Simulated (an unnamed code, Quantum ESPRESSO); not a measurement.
# KBeCl3 (Pm-3m): third-order response

Which lines does KBeCl3 (Pm-3m) show in Raman and infrared spectra?

Program: Quantum ESPRESSO 8.0 development, patched. Level of theory: DFT LDA, scalar-relativistic, plane waves, PseudoDojo norm-conserving pseudopotentials. Results are calculated unless marked as measured.

The structure was built from a prototype and need not be the compound's stable phase.

### 1. The structure

Symmetry: Pm-3m, No. 221, cubic system. The conventional cell has a = 4.384 Å, b = 4.384 Å, c = 4.384 Å, α = 90.00°, β = 90.00°, γ = 90.00°. Nearest to K lie 12 Cl at 3.10 Å. Be has 6 Cl at 2.19 Å nearest. Nearest to Cl lie 2 Be at 2.19 Å and 4 K at 3.10 Å. Farther neighbours and most contacts between anions are not listed.

### 2. A first look

A cheap run with smearing and empty bands tells whether the crystal has a gap, which decides between fixed occupations and smearing later on.

File probe.in:

```
&control
   calculation = 'scf'
   prefix = 'x'
   outdir = './tmp'
   pseudo_dir = './pseudo'
   tprnfor = .true.
   tstress = .true.
   verbosity = 'high'
/
&system
   ibrav = 1
   celldm(1) = 8.28531522
   nat = 5
   ntyp = 3
   ecutwfc = 88.0
   occupations = 'smearing'
   smearing = 'gaussian'
   degauss = 0.01
/
&electrons
   conv_thr = 1.0d-07
   mixing_beta = 0.7
   electron_maxstep = 100
/
ATOMIC_SPECIES
 K      39.0983  K.upf
 Be      9.0122  Be.upf
 Cl     35.4500  Cl.upf
ATOMIC_POSITIONS crystal
 K      0.000000000   0.000000000   0.000000000
 Be     0.500000000   0.500000000   0.500000000
 Cl     0.500000000   0.500000000   0.000000000
 Cl     0.500000000   0.000000000   0.500000000
 Cl     0.000000000   0.500000000   0.500000000
K_POINTS automatic
 4 4 4 0 0 0
```

Run with:

```console
$ OMP_NUM_THREADS=1 mpirun -n 4 pw.x -nk 4 -in probe.in > probe.out
```

Output:

```text
[banners, grids, parts of the stress and lines that vanish by symmetry left out]
Program PWSCF v.8.0dev
     bravais-lattice index     =            1
     lattice parameter (alat)  =       8.2853  a.u.
[...]
kinetic-energy cutoff     =      88.0000  Ry
     charge density cutoff     =     352.0000  Ry
     scf convergence threshold =      1.0E-07
[...]
Exchange-correlation= SLA-PW-NOGX-NOGC
                           (   1   4   0   0   0   0   0)
[...]
48 Sym. Ops., with inversion, found
[...]
(     0          1          0      )
                  (     0          0          1      )
[...]
(  0.0000000  1.0000000  0.0000000 )
                  (  0.0000000  0.0000000  1.0000000 )
[...]
(     0         -1          0      )
                  (     0          0          1      )
[...]
number of k points=    10  Gaussian smearing, width (Ry)=  0.0100
[...]
c_bands:  1 eigenvalues not converged
     c_bands:  1 eigenvalues not converged
[...]
End of self-consistent calculation
[...]
the Fermi energy is     7.3086 ev
!    total energy              =    -186.42502579 Ry
[...]
convergence has been achieved in   7 iterations
[...]
atom    1 type  1   force =     0.00000000    0.00000000    0.00000000
     atom    2 type  2   force =     0.00000000    0.00000000    0.00000000
     atom    3 type  3   force =     0.00000000    0.00000000    0.00000000
     atom    4 type  3   force =     0.00000000    0.00000000    0.00000000
     atom    5 type  3   force =     0.00000000    0.00000000    0.00000000
[...]
Total force =     0.000000     Total SCF correction =     0.000000
[...]
total   stress  (Ry/bohr**3)                   (kbar)     P=       66.48
[...]
XML data file, charge density, pseudopotentials, collected wavefunctions

   JOB DONE.
```

Run time: 6.2 s. Hardware: 4 MPI ranks of Intel Xeon Platinum 8559C (Emerald Rapids), shared host.

This step gave:

```yaml
volume_per_atom: 16.86 Å³
pressure: 6.648 GPa
gap_on_the_k_mesh: 2.689 eV
```

A gap of 2.7 eV opens on this mesh, so the crystal is taken as an insulator; the start stands at 6.6 GPa.

### 3. Relaxing the cell and atoms

The relaxation runs at a cutoff a fifth above that of the response, since stress converges more slowly with the basis than frequencies do. Forces and stress are brought to rest with tight thresholds.

File relax.in:

```
&control
   calculation = 'vc-relax'
   prefix = 'x'
   outdir = './tmp'
   pseudo_dir = './pseudo'
   tprnfor = .true.
   tstress = .true.
   forc_conv_thr = 2.0d-05
   etot_conv_thr = 1.0d-07
   nstep = 40
/
&system
   ibrav = 1
   celldm(1) = 8.28531522
   nat = 5
   ntyp = 3
   ecutwfc = 106
   occupations = 'fixed'
   nbnd = 19
/
&electrons
   conv_thr = 1.0d-11
   mixing_beta = 0.7
   electron_maxstep = 100
/
&ions
/
&cell
   press_conv_thr = 0.2
/
ATOMIC_SPECIES
 K      39.0983  K.upf
 Be      9.0122  Be.upf
 Cl     35.4500  Cl.upf
ATOMIC_POSITIONS crystal
 K      0.000000000   0.000000000   0.000000000
 Be     0.500000000   0.500000000   0.500000000
 Cl     0.500000000   0.500000000   0.000000000
 Cl     0.500000000   0.000000000   0.500000000
 Cl     0.000000000   0.500000000   0.500000000
K_POINTS automatic
 4 4 4 0 0 0
```

Run with:

```console
$ OMP_NUM_THREADS=1 mpirun -n 4 pw.x -nk 4 -in relax.in > relax.out
```

Output:

```text
[banners, grids, parts of the stress and lines that vanish by symmetry left out]
[banner, memory and clock lines left out]
Program PWSCF v.8.0dev

[...]
kinetic-energy cutoff     =     106.0000  Ry
     charge density cutoff     =     424.0000  Ry
     scf convergence threshold =      1.0E-11
[...]
energy convergence thresh.=      1.0E-07
     force convergence thresh. =      2.0E-05
     press convergence thresh. =      2.0E-01
     Exchange-correlation= SLA-PW-NOGX-NOGC
                           (   1   4   0   0   0   0   0)
[...]
48 Sym. Ops., with inversion, found
[...]
number of k points=    10
[...]
c_bands: 1 eigenvalues not converged on the other pools
[...]
End of self-consistent calculation
[...]
highest occupied, lowest unoccupied level (ev):     5.8041    8.4932
!    total energy              =    -186.42504561 Ry
[...]
convergence has been achieved in  11 iterations
[...]
atom    1 type  1   force =     0.00000000    0.00000000    0.00000000
     atom    2 type  2   force =     0.00000000    0.00000000    0.00000000
     atom    3 type  3   force =     0.00000000    0.00000000    0.00000000
     atom    4 type  3   force =     0.00000000    0.00000000    0.00000000
     atom    5 type  3   force =     0.00000000    0.00000000    0.00000000
     Total force =     0.000000     Total SCF correction =     0.000000
[...]
total   stress  (Ry/bohr**3)                   (kbar)     P=       66.57
[...]
number of bfgs steps    =   0
[...]
CELL_PARAMETERS (alat=  8.28531522)
[...]
ATOMIC_POSITIONS (crystal)
K                0.0000000000        0.0000000000        0.0000000000
Be               0.5000000000        0.5000000000        0.5000000000
Cl               0.5000000000        0.5000000000        0.0000000000
Cl               0.5000000000        0.0000000000        0.5000000000
[...]
New effective cutoffs (rho, wfc):  414.42  103.64
[...]
End of self-consistent calculation
[...]
highest occupied, lowest unoccupied level (ev):     5.3534    8.0128
!    total energy              =    -186.43212468 Ry
[...]
convergence has been achieved in   8 iterations
[...]
atom    1 type  1   force =     0.00000000    0.00000000    0.00000000
     atom    2 type  2   force =     0.00000000    0.00000000    0.00000000
     atom    3 type  3   force =     0.00000000    0.00000000    0.00000000
     atom    4 type  3   force =     0.00000000    0.00000000    0.00000000
     atom    5 type  3   force =     0.00000000    0.00000000    0.00000000
     Total force =     0.000000     Total SCF correction =     0.000000
[...]
total   stress  (Ry/bohr**3)                   (kbar)     P=       40.83
[...]
number of bfgs steps    =   1
[...]
CELL_PARAMETERS (alat=  8.28531522)
[...]
ATOMIC_POSITIONS (crystal)
[...]
New effective cutoffs (rho, wfc):  404.40  101.13
[...]
End of self-consistent calculation
[...]
highest occupied, lowest unoccupied level (ev):     4.8822    7.4957
!    total energy              =    -186.43635930 Ry
[...]
convergence has been achieved in   9 iterations
[...]
atom    1 type  1   force =     0.00000000    0.00000000    0.00000000
     atom    2 type  2   force =     0.00000000    0.00000000    0.00000000
     atom    3 type  3   force =     0.00000000    0.00000000    0.00000000
     atom    4 type  3   force =     0.00000000    0.00000000    0.00000000
[...]
Total force =     0.000000     Total SCF correction =     0.000000
[...]
total   stress  (Ry/bohr**3)                   (kbar)     P=       16.60
[...]
number of bfgs steps    =   2
[...]
CELL_PARAMETERS (alat=  8.28531522)
[...]
ATOMIC_POSITIONS (crystal)
[...]
New effective cutoffs (rho, wfc):  397.47   99.40
[...]
End of self-consistent calculation
[...]
highest occupied, lowest unoccupied level (ev):     4.5606    7.1337
!    total energy              =    -186.43733240 Ry
[...]
convergence has been achieved in   9 iterations
[...]
Total force =     0.000000     Total SCF correction =     0.000000
[...]
total   stress  (Ry/bohr**3)                   (kbar)     P=        1.61
[...]
number of bfgs steps    =   3
[...]
CELL_PARAMETERS (alat=  8.28531522)
[...]
ATOMIC_POSITIONS (crystal)
[...]
New effective cutoffs (rho, wfc):  396.73   99.22
[...]
End of self-consistent calculation
[...]
highest occupied, lowest unoccupied level (ev):     4.5262    7.0945
!    total energy              =    -186.43734248 Ry
[...]
convergence has been achieved in   7 iterations
[...]
Total force =     0.000000     Total SCF correction =     0.000000
[...]
total   stress  (Ry/bohr**3)                   (kbar)     P=        0.08
[...]
number of bfgs steps    =   4
[...]
CELL_PARAMETERS (alat=  8.28531522)
[...]
ATOMIC_POSITIONS (crystal)
[...]
New effective cutoffs (rho, wfc):  396.69   99.21
[...]
End of self-consistent calculation
[...]
highest occupied, lowest unoccupied level (ev):     4.5245    7.0925
!    total energy              =    -186.43734251 Ry
[...]
convergence has been achieved in   5 iterations
[...]
atom    3 type  3   force =     0.00000000    0.00000000    0.00000000
     atom    4 type  3   force =     0.00000000    0.00000000    0.00000000
     atom    5 type  3   force =     0.00000000    0.00000000    0.00000000
     Total force =     0.000000     Total SCF correction =     0.000000
[...]
total   stress  (Ry/bohr**3)                   (kbar)     P=        0.00
[...]
bfgs converged in   6 scf cycles and   5 bfgs steps
[...]
End of BFGS Geometry Optimization
     Final enthalpy           =    -186.4373425077 Ry
     File ./tmp/x.bfgs deleted, as requested
[...]
CELL_PARAMETERS (alat=  8.28531522)
[...]
ATOMIC_POSITIONS (crystal)
[...]
Cl               0.5000000000        0.0000000000        0.5000000000
Cl               0.0000000000        0.5000000000        0.5000000000
[...]
Final scf calculation at the relaxed structure.
[...]
kinetic-energy cutoff     =     106.0000  Ry
     charge density cutoff     =     424.0000  Ry
     scf convergence threshold =      1.0E-13
[...]
press convergence thresh. =      2.0E-01
     Exchange-correlation= SLA-PW-NOGX-NOGC
                           (   1   4   0   0   0   0   0)
[...]
48 Sym. Ops., with inversion, found
[...]
number of k points=    10
[...]
End of self-consistent calculation
[...]
highest occupied, lowest unoccupied level (ev):     4.5245    7.0925
!    total energy              =    -186.43734704 Ry
[...]
convergence has been achieved in  14 iterations
[...]
atom    1 type  1   force =     0.00000000    0.00000000    0.00000000
     atom    2 type  2   force =     0.00000000    0.00000000    0.00000000
     atom    3 type  3   force =     0.00000000    0.00000000    0.00000000
     atom    4 type  3   force =     0.00000000    0.00000000    0.00000000
     atom    5 type  3   force =     0.00000000    0.00000000    0.00000000
     Total force =     0.000000     Total SCF correction =     0.000000
[...]
total   stress  (Ry/bohr**3)                   (kbar)     P=       -0.00
[...]
XML data file, charge density, pseudopotentials, collected wavefunctions
```

Run time: 54 s. Hardware: 4 MPI ranks.

Step by step:

| step | energy less that of the first step (eV) | largest force (eV/Å) | pressure (GPa) | volume (Å³) |
| --- | --- | --- | --- | --- |
| 1 | 0.0000 | 0.0000 | 6.66 | 84.28 |
| 2 | -0.0963 | 0.0000 | 4.08 | 87.17 |
| 3 | -0.1539 | 0.0000 | 1.66 | 90.43 |
| 4 | -0.1672 | 0.0000 | 0.16 | 92.81 |
| 5 | -0.1673 | 0.0000 | 0.01 | 93.07 |
| 6 | -0.1673 | 0.0000 | 0.00 | 93.08 |
| 7 | -0.1674 | 0.0000 | 0.00 | 93.08 |

```csv
"conventional cell, symmetrised",before,after,change
a (Å),4.384,4.532,+3.4 %
b (Å),4.384,4.532,+3.4 %
c (Å),4.384,4.532,+3.4 %
volume (Å³/atom),16.86,18.62,+10.4 %
```

Final coordinates:

```
CELL_PARAMETERS angstrom
4.53199 0.00000 0.00000
0.00000 4.53199 0.00000
0.00000 0.00000 4.53199
ATOMIC_POSITIONS crystal
K 0.00000 0.00000 0.00000
Be 0.50000 0.50000 0.50000
Cl 0.50000 0.50000 0.00000
Cl 0.50000 0.00000 0.50000
Cl 0.00000 0.50000 0.50000
```

The last row of the table of steps is pw.x's closing run on a basis chosen anew for the final cell, so its energy can jump.

Numbers from this step:

```
volume per atom   : 18.62 Å³
pressure          : 0 GPa
gap on the k-mesh : 2.568 eV
```

The volume changes by +10.4 % from the cell with which this run began.

### 4. Self-consistent run for the response

The response is built on this ground state, so it is converged far tighter than an energy would need. With a gap, occupations are fixed, which also allows the response to an electric field.

File scf.in:

```
&control
   calculation = 'scf'
   prefix = 'x'
   outdir = './tmp'
   pseudo_dir = './pseudo'
   tprnfor = .true.
   tstress = .true.
/
&system
   ibrav = 1
   celldm(1) = 8.56422744
   nat = 5
   ntyp = 3
   ecutwfc = 88.0
   occupations = 'fixed'
   nbnd = 19
/
&electrons
   conv_thr = 1.0d-12
   mixing_beta = 0.7
   electron_maxstep = 100
/
ATOMIC_SPECIES
 K      39.0983  K.upf
 Be      9.0122  Be.upf
 Cl     35.4500  Cl.upf
ATOMIC_POSITIONS crystal
 K      0.000000000   0.000000000   0.000000000
 Be     0.500000000   0.500000000   0.500000000
 Cl     0.500000000   0.500000000   0.000000000
 Cl     0.500000000   0.000000000   0.500000000
 Cl     0.000000000   0.500000000   0.500000000
K_POINTS automatic
 4 4 4 0 0 0
```

Run with:

```console
$ OMP_NUM_THREADS=1 mpirun -n 4 pw.x -nk 4 -in scf.in > scf.out
```

Output:

```text
[banners, grids, parts of the stress and lines that vanish by symmetry left out]
[banner, memory and clock lines left out]
Program PWSCF v.8.0dev

[...]
kinetic-energy cutoff     =      88.0000  Ry
     charge density cutoff     =     352.0000  Ry
     scf convergence threshold =      1.0E-12
[...]
Exchange-correlation= SLA-PW-NOGX-NOGC
                           (   1   4   0   0   0   0   0)
[...]
48 Sym. Ops., with inversion, found
[...]
number of k points=    10
[...]
End of self-consistent calculation
[...]
highest occupied, lowest unoccupied level (ev):     4.5245    7.0926
!    total energy              =    -186.43732810 Ry
[...]
convergence has been achieved in  13 iterations
[...]
atom    1 type  1   force =     0.00000000    0.00000000    0.00000000
     atom    2 type  2   force =     0.00000000    0.00000000    0.00000000
     atom    3 type  3   force =     0.00000000    0.00000000    0.00000000
     atom    4 type  3   force =     0.00000000    0.00000000    0.00000000
     atom    5 type  3   force =     0.00000000    0.00000000    0.00000000
     Total force =     0.000000     Total SCF correction =     0.000000
[...]
total   stress  (Ry/bohr**3)                   (kbar)     P=       -0.04
[...]
XML data file, charge density, pseudopotentials, collected wavefunctions
```

The job ended after 9.7 s (4 MPI ranks).

Numbers from this step:

```yaml
pressure: -0.004 GPa
```

The cell stands at -0.004 GPa, close enough for phonons.

(Continued in part 2 of 3.)

[Host names and launcher messages were left out of these logs when they were recorded.]

[Logs are printed without paths, hosts, clocks, repeated set-up lines and the standing remarks that a program may print on its own settings, such as how far it seeks lower states.]

[Hosts, paths, dates, database ids (printed as entryN), source tags and the programs' standing remarks are cut or masked in the printed files.]
